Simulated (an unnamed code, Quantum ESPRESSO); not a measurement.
# honeycomb AsSb, 1 layer in a field-effect set-up, part 6 of 8

Aim: where the induced charge goes and how the bands change when honeycomb AsSb, 1 layer is doped by a gate.

Quantum ESPRESSO 7.5; plane-wave DFT, PBE, GBRV ultrasoft pseudopotentials; geometry by the unnamed code with PAW datasets.

So far. Step 14 (Band structure: charge 0.0516 e against a gate): Along this path the valence top lies at Γ and the conduction bottom between Γ and M.

**16. SCF with pw.x: charge -0.129 e against a gate**

The input, g3.in:

```
&control
  prefix = 'g3'
  outdir = './out'
  pseudo_dir = './pseudo'
  calculation = 'scf'
  tprnfor = .true.
  tefield = .true.
  dipfield = .true.
  gate = .true.
/
&system
  ibrav = 0
  nat = 2
  ntyp = 2
  ecutwfc = 40
  ecutrho = 200
  occupations = 'smearing'
  smearing = 'fd'
  degauss = 0.004
  edir = 3
  emaxpos = 0.234599
  eopreg = 0.01
  eamp = 0.0
  zgate = 0.246599
  block = .true.
  block_1 = 0.161565
  block_2 = 0.331633
  block_height = 2.0
  tot_charge = -0.129
  nbnd = 16
/
&electrons
  conv_thr = 1e-07
  mixing_beta = 0.4
  electron_maxstep = 120
  mixing_mode = 'local-TF'
  startingpot = 'file'
/
ATOMIC_SPECIES
  Sb  121.7600  sb_pbe_v1.4.uspp.F.UPF
  As  74.9216  as_pbe_v1.uspp.F.UPF
CELL_PARAMETERS angstrom
  3.86416307856047 0.00000000000000 -0.00000000000000
  -1.93208153928023 3.34646339039925 0.00000000000000
  -0.00000000000000 0.00000000000000 23.52000000000000
ATOMIC_POSITIONS crystal
  Sb  0.666666666667 0.333333333333 0.467921245202
  As  0.333333333333 0.666666666667 0.532078754798
K_POINTS automatic
  12 12 1 0 0 0
```

On the command line:

```bash
$ cp -r out/g2.save out/g3.save
$ OMP_NUM_THREADS=1 mpirun -n 4 pw.x -nk 4 -in g3.in > g3.out
```

The program printed:

```text
[banner, memory and clock lines left out]
Program PWSCF v.7.5 starts
[...]
Message from routine setup:
[...]
number of electrons       =        20.13
     number of Kohn-Sham states=           16
     kinetic-energy cutoff     =      40.0000  Ry
     charge density cutoff     =     200.0000  Ry
[...]
number of k points=    19  Fermi-Dirac smearing, width (Ry)=  0.0040
[...]
Dense  grid:    98313 G-vectors     FFT dimensions: (  36,  36, 216)
[...]
The initial density is read from file :
[...]
negative rho (up, down):  4.450E-04 0.000E+00
[...]
Starting wfcs are   13 randomized atomic wfcs +    3 random wfcs
[...]
negative rho (up, down):  1.229E-02 0.000E+00
[...]
estimated scf accuracy    <       0.72316023 Ry
[...]
negative rho (up, down):  2.870E-02 0.000E+00
[...]
estimated scf accuracy    <       0.23335597 Ry
[...]
negative rho (up, down):  3.439E-02 0.000E+00
[...]
estimated scf accuracy    <       0.01395663 Ry
[...]
negative rho (up, down):  2.835E-02 0.000E+00
[...]
estimated scf accuracy    <       0.00531325 Ry
[...]
negative rho (up, down):  2.179E-02 0.000E+00
[...]
estimated scf accuracy    <       0.00267551 Ry
[...]
negative rho (up, down):  2.073E-02 0.000E+00
[...]
estimated scf accuracy    <       0.00191025 Ry
[...]
negative rho (up, down):  1.232E-02 0.000E+00
[...]
estimated scf accuracy    <       0.00158720 Ry
[...]
negative rho (up, down):  8.961E-03 0.000E+00
[...]
estimated scf accuracy    <       0.00051644 Ry
[...]
negative rho (up, down):  5.871E-03 0.000E+00
[...]
estimated scf accuracy    <       0.00060862 Ry
[...]
negative rho (up, down):  3.243E-03 0.000E+00
[...]
estimated scf accuracy    <       0.00007318 Ry
[...]
negative rho (up, down):  1.262E-03 0.000E+00
[...]
estimated scf accuracy    <       0.00001558 Ry
[...]
negative rho (up, down):  1.005E-03 0.000E+00
[...]
estimated scf accuracy    <       0.00001693 Ry
[...]
negative rho (up, down):  5.565E-04 0.000E+00
[...]
estimated scf accuracy    <       0.00000194 Ry
[...]
negative rho (up, down):  4.971E-04 0.000E+00
[...]
estimated scf accuracy    <       0.00000098 Ry
[...]
negative rho (up, down):  4.393E-04 0.000E+00
[...]
Total length         44.0019 bohr
[...]
estimated scf accuracy    <       0.00000040 Ry
[...]
negative rho (up, down):  4.247E-04 0.000E+00
[...]
Computed dipole along edir(3) :
[...]
Dipole               -0.9775 Ry au,         -2.4845 Debye
        Dipole field         -0.0060 Ry au,
        Potential amp.        0.5267 Ry
        Total length         44.0019 bohr
[...]
the Fermi energy is    -0.8693 ev
!    total energy              =    -230.39938524 Ry
     estimated scf accuracy    <       0.00000002 Ry
     smearing contrib. (-TS)   =      -0.00061040 Ry
     internal energy E=F+TS    =    -230.39877484 Ry
[...]
one-electron contribution =    -709.63178502 Ry
     hartree contribution      =     359.15614080 Ry
     xc contribution           =     -75.56601082 Ry
     ewald contribution        =     201.22819407 Ry
     electric field correction =       0.00584982 Ry
     gate field correction     =      -5.59116368 Ry
     convergence has been achieved in  16 iterations
     negative rho (up, down):  4.247E-04 0.000E+00
[...]
Total force =     0.003531     Total SCF correction =     0.000130
[...]
```

This step gave:

- Fermi energy: -0.8693 eV

**17. Density by pp.x**

The input, g3.rho.in:

```
&inputpp
  prefix = 'g3'
  outdir = './out'
  filplot = 'g3.rho.dat'
  plot_num = 0
/
```

On the command line:

```bash
$ OMP_NUM_THREADS=1 mpirun -n 4 pp.x -in g3.rho.in > g3.rho.out
```

This step gave:

- electrons by integration: 20.13 e

**18. Electrostatic potential**

The input, g3.pot.in:

```
&inputpp
  prefix = 'g3'
  outdir = './out'
  filplot = 'g3.pot.dat'
  plot_num = 11
/
```

On the command line:

```bash
$ OMP_NUM_THREADS=1 mpirun -n 4 pp.x -in g3.pot.in > g3.pot.out
```

Each curve counts from the Fermi level of its own run.

The runs together. Potential energy against z:

```
z (Å)  4.0×10¹³ electrons per cm² (eV)  4.0×10¹³ holes per cm² (eV)  1.00×10¹⁴ electrons per cm² (eV)
    0                             3.89                         5.47                              3.86
    1                             3.89                         5.47                              3.86
    2                             3.89                         5.47                              3.86
    3                             3.89                         5.47                              3.86
    4                             27.0                         28.6                              27.0
    5                             31.1                         32.7                              31.1
    6                             28.0                         34.8                              24.2
    7                             28.7                         34.1                              26.0
    8                             2.21                         6.17                             0.583
    9                             2.69                         5.29                              2.03
   10                           -0.131                         1.63                            -0.263
   11                            -13.0                        -11.4                             -13.0
   12                           -0.735                        0.767                            -0.743
   13                             3.82                         5.39                              3.77
   14                             3.27                         4.85                              3.24
   15                             3.85                         5.42                              3.82
   16                             3.89                         5.46                              3.86
   17                             3.89                         5.46                              3.86
   18                             3.89                         5.47                              3.86
   19                             3.89                         5.47                              3.86
   20                             3.89                         5.47                              3.86
   21                             3.89                         5.47                              3.86
   22                             3.89                         5.47                              3.86
   23                             3.89                         5.47                              3.86
```

**19. Band structure: charge -0.129 e against a gate**

The input, g3.bands.in:

```
&control
  prefix = 'g3.bands'
  outdir = './out'
  pseudo_dir = './pseudo'
  calculation = 'bands'
  tefield = .true.
  dipfield = .true.
  gate = .true.
/
&system
  ibrav = 0
  nat = 2
  ntyp = 2
  ecutwfc = 40
  ecutrho = 200
  occupations = 'smearing'
  smearing = 'fd'
  degauss = 0.004
  edir = 3
  emaxpos = 0.234599
  eopreg = 0.01
  eamp = 0.0
  zgate = 0.246599
  block = .true.
  block_1 = 0.161565
  block_2 = 0.331633
  block_height = 2.0
  tot_charge = -0.129
  nbnd = 16
/
&electrons
  conv_thr = 1e-07
  mixing_beta = 0.4
  electron_maxstep = 120
  mixing_mode = 'local-TF'
/
ATOMIC_SPECIES
  Sb  121.7600  sb_pbe_v1.4.uspp.F.UPF
  As  74.9216  as_pbe_v1.uspp.F.UPF
CELL_PARAMETERS angstrom
  3.86416307856047 0.00000000000000 -0.00000000000000
  -1.93208153928023 3.34646339039925 0.00000000000000
  -0.00000000000000 0.00000000000000 23.52000000000000
ATOMIC_POSITIONS crystal
  Sb  0.666666666667 0.333333333333 0.467921245202
  As  0.333333333333 0.666666666667 0.532078754798
K_POINTS crystal_b
4
  0.0000000000 0.0000000000 0.0000000000 14
  0.5000000000 0.0000000000 0.0000000000 14
  0.3333333333 0.3333333333 0.0000000000 14
  0.0000000000 0.0000000000 0.0000000000 1
```

On the command line:

```bash
$ cp -r out/g3.save out/g3.bands.save
$ cp out/g3.xml out/g3.bands.xml
$ OMP_NUM_THREADS=1 mpirun -n 4 pw.x -nk 4 -in g3.bands.in > g3.bands.out
```

The program printed:

```text
[banner, memory and clock lines left out]
Program PWSCF v.7.5 starts
[citation notice left out]

[...]
Message from routine setup:
[...]
bravais-lattice index     =            0
     lattice parameter (alat)  =       7.3022  a.u.
     unit-cell volume          =    2052.4635 (a.u.)^3
     number of atoms/cell      =            2
     number of atomic types    =            2
     number of electrons       =        20.13
     number of Kohn-Sham states=           16
     kinetic-energy cutoff     =      40.0000  Ry
     charge density cutoff     =     200.0000  Ry
     Exchange-correlation= SLA  PW   PBE  PBE
                           (   1   4   3   4   0   0   0)

[...]
PseudoPot. # 1 for Sb read from file:
     ./pseudo/sb_pbe_v1.4.uspp.F.UPF
     Pseudo is Ultrasoft + core correction, Zval = 15.0
     Generated by new atomic code, or converted to UPF format
     Using radial grid of  891 points,  6 beta functions with:
                l(1) =   0
                l(2) =   0
                l(3) =   1
                l(4) =   1
                l(5) =   2
                l(6) =   2
     Q(r) pseudized with  8 coefficients,  rinner =    1.350   1.350   1.350
                                                       1.350   1.350

     PseudoPot. # 2 for As read from file:
     ./pseudo/as_pbe_v1.uspp.F.UPF
     Pseudo is Ultrasoft + core correction, Zval =  5.0
     Generated by new atomic code, or converted to UPF format
     Using radial grid of  875 points,  6 beta functions with:
                l(1) =   0
                l(2) =   0
                l(3) =   1
                l(4) =   1
                l(5) =   2
                l(6) =   2
     Q(r) pseudized with  8 coefficients,  rinner =    1.300   1.300   1.300
                                                       1.300   1.300

     atomic species   valence    mass     pseudopotential
     Sb               15.00   121.76000     Sb( 1.00)
     As                5.00    74.92160     As( 1.00)

      6 Sym. Ops. (no inversion) found

                                    s                        frac. trans.

      isym =  1     identity

 cryst.   s( 1) = (     1          0          0      )
                  (     0          1          0      )
                  (     0          0          1      )

 cart.    s( 1) = (  1.0000000 -0.0000000  0.0000000 )
                  (  0.0000000  1.0000000  0.0000000 )
                  (  0.0000000  0.0000000  1.0000000 )

      isym =  2     120 deg rotation - cryst. axis [0,0,1]

 cryst.   s( 2) = (     0          1          0      )
                  (    -1         -1          0      )
                  (     0          0          1      )

 cart.    s( 2) = ( -0.5000000 -0.8660254  0.0000000 )
                  (  0.8660254 -0.5000000  0.0000000 )
                  (  0.0000000  0.0000000  1.0000000 )

      isym =  3     120 deg rotation - cryst. axis [0,0,-1]

 cryst.   s( 3) = (    -1         -1          0      )
                  (     1          0          0      )
                  (     0          0          1      )

 cart.    s( 3) = ( -0.5000000  0.8660254  0.0000000 )
                  ( -0.8660254 -0.5000000  0.0000000 )
                  (  0.0000000  0.0000000  1.0000000 )

      isym =  4     inv. 180 deg rotation - cart. axis [1,0,0]

 cryst.   s( 4) = (    -1          0          0      )
                  (     1          1          0      )
                  (     0          0          1      )

 cart.    s( 4) = ( -1.0000000  0.0000000  0.0000000 )
                  (  0.0000000  1.0000000  0.0000000 )
                  (  0.0000000  0.0000000  1.0000000 )

      isym =  5     inv. 180 deg rotation - cryst. axis [0,1,0]

 cryst.   s( 5) = (     1          1          0      )
                  (     0         -1          0      )
                  (     0          0          1      )

 cart.    s( 5) = (  0.5000000  0.8660254  0.0000000 )
                  (  0.8660254 -0.5000000  0.0000000 )
                  (  0.0000000  0.0000000  1.0000000 )

      isym =  6     inv. 180 deg rotation - cryst. axis [1,1,0]

 cryst.   s( 6) = (     0         -1          0      )
                  (    -1          0          0      )
                  (     0          0          1      )

 cart.    s( 6) = (  0.5000000 -0.8660254  0.0000000 )
                  ( -0.8660254 -0.5000000  0.0000000 )
                  (  0.0000000  0.0000000  1.0000000 )

[...]
number of k points=    43  Fermi-Dirac smearing, width (Ry)=  0.0040
[...]
Dense  grid:    98313 G-vectors     FFT dimensions: (  36,  36, 216)

     Smooth grid:    70205 G-vectors     FFT dimensions: (  30,  30, 180)

     Adding charged plate to compensate the charge of the system - add_gatefield
     see PRB 89, 245406 (2014), works only for 2D systems perpendicular to z
                                i.e. 3rd lattice vector is (0,0,c)

        prefactor of the potential in [Ha a.u.]:    -0.017552
               position of the gate within cell:     0.24660
         ion-gate + gate-gate contribution to the total energy:    -5.591164
                         gate-gate contribution:     0.016773

        Adding potential to prevent charge spilling into region of the gate
        Potential is linearly increased and decreased within the first/last eopreg of block_size
        block_size =  0.17007 in units of unit cell length
        block_height =  2.00000 in Ry

     The potential is recalculated from file :
     ./out/g3.bands.save/charge-density

     negative rho (up, down):  4.247E-04 0.000E+00

     Adding external electric field

     Computed dipole along edir(3) :
        Elec. dipole         -1.4026 Ry au,         -3.5652 Debye
        Ion. dipole          -1.4086 Ry au,         -3.5804 Debye
        Dipole               -0.9775 Ry au,         -2.4845 Debye
        Dipole field         -0.0060 Ry au,

        Potential amp.        0.5267 Ry
        Total length         44.0019 bohr

     Starting wfcs are   13 randomized atomic wfcs +    3 random wfcs

     Band Structure Calculation
     Davidson diagonalization with overlap

     Computing kpt #:     1  of    11 on this pool

     Computing kpt #:     2  of    11 on this pool

     Computing kpt #:     3  of    11 on this pool

     Computing kpt #:     4  of    11 on this pool

     Computing kpt #:     5  of    11 on this pool

     Computing kpt #:     6  of    11 on this pool

     Computing kpt #:     7  of    11 on this pool

     Computing kpt #:     8  of    11 on this pool

     Computing kpt #:     9  of    11 on this pool

     Computing kpt #:    10  of    11 on this pool

     Computing kpt #:    11  of    11 on this pool

     ethr =  4.97E-10,  avg # of iterations = 63.2

     End of band structure calculation

          k = 0.0000 0.0000 0.0000 (  8819 PWs)   bands (ev):

   -30.8196 -30.8196 -30.7530 -30.7530 -30.7355 -14.6632  -9.1384  -3.1170
    -2.3609  -2.3609  -0.6982   0.9334   0.9334   2.4480   2.8786   3.1372

          k = 0.0357 0.0206 0.0000 (  8825 PWs)   bands (ev):

   -30.8196 -30.8194 -30.7531 -30.7530 -30.7354 -14.6485  -9.1358  -3.1118
    -2.5486  -2.3951  -0.5340   0.8815   0.9664   2.4689   2.8976   3.1555

[...]
```

Numbers from this step:

- valence top, on the run's zero: -2.361 eV
- conduction bottom, on the run's zero: -0.9959 eV
- gap by band count: 1.365 eV

Band numbers count within the set of bands kept for display. Electronic bands along the path, in eV, zero at the Fermi level; # counts the bands kept:

```
  point     #1     #2     #3    #4    #5    #6    #7
      Γ  -2.25  -1.49  -1.49  0.17  1.80  1.80  3.32
halfway  -4.35  -2.48  -2.09  0.03  2.24  2.50  3.96
      M  -4.68  -3.14  -3.04  0.23  1.20  2.52  3.92
halfway  -4.87  -3.75  -3.03  0.64  1.80  2.08  4.44
      K  -5.33  -3.53  -3.28  0.14  2.04  2.74  5.49
halfway  -4.37  -3.45  -2.06  0.84  1.64  2.60  4.32
      Γ  -2.25  -1.49  -1.49  0.17  1.80  1.80  3.32
```

The electronic bands as a text plot (rows in eV, shown from -5.3 to 4.0 only):

```
    3.8 |*****  ****       *****                        *********
    3.4 |*******                                           ******
    3.0 |
    2.6 |          ************       *******************
    2.3 |     *******          *******                   ****
    1.9 |*******     ***           ***********               ****
    1.5 |  ***          ***     ***           ****************
    1.1 |                  *****                 **     *****
    0.7 |  *****                *****         ***  *****     *
    0.3 |**     ***        *****     *********                ***
   -0.1 |          ********
   -0.5 |
   -0.9 |
   -1.2 |
   -1.6 |*****                                               ****
   -2.0 |  **********                              ***********
   -2.4 |****    *** ***                       ****      **  ****
   -2.8 |    *      *******                 ***         *  **
   -3.2 |     **        ********************          ** **
   -3.6 |       *               **** *******        **
   -4.0 |        **                 *       ***    *  ***
   -4.4 |          *                           *******
   -4.7 |           ****************          ***
   -5.1 |                           **********
         Γ                   M           K                      Γ
```

An edge by band count lies at the Fermi level or within reach of the smearing, so that band is partly filled.

Along this path the valence top lies at Γ and the conduction bottom between Γ and M.

(Part 6 of 8 ends here.)

[Logs are printed without paths, hosts, clocks, repeated set-up lines and the standing remarks that a program may print on its own settings, such as how far it seeks lower states.]

[Hosts, paths, dates, database ids (printed as entryN), source tags and the programs' standing remarks are cut or masked in the printed files.]

[Maps of the electrostatic potential energy from the unnamed code leave out the sawtooth potential of an applied field or a dipole correction, so their vacuum need not be flat; planar profiles and work functions include it.]
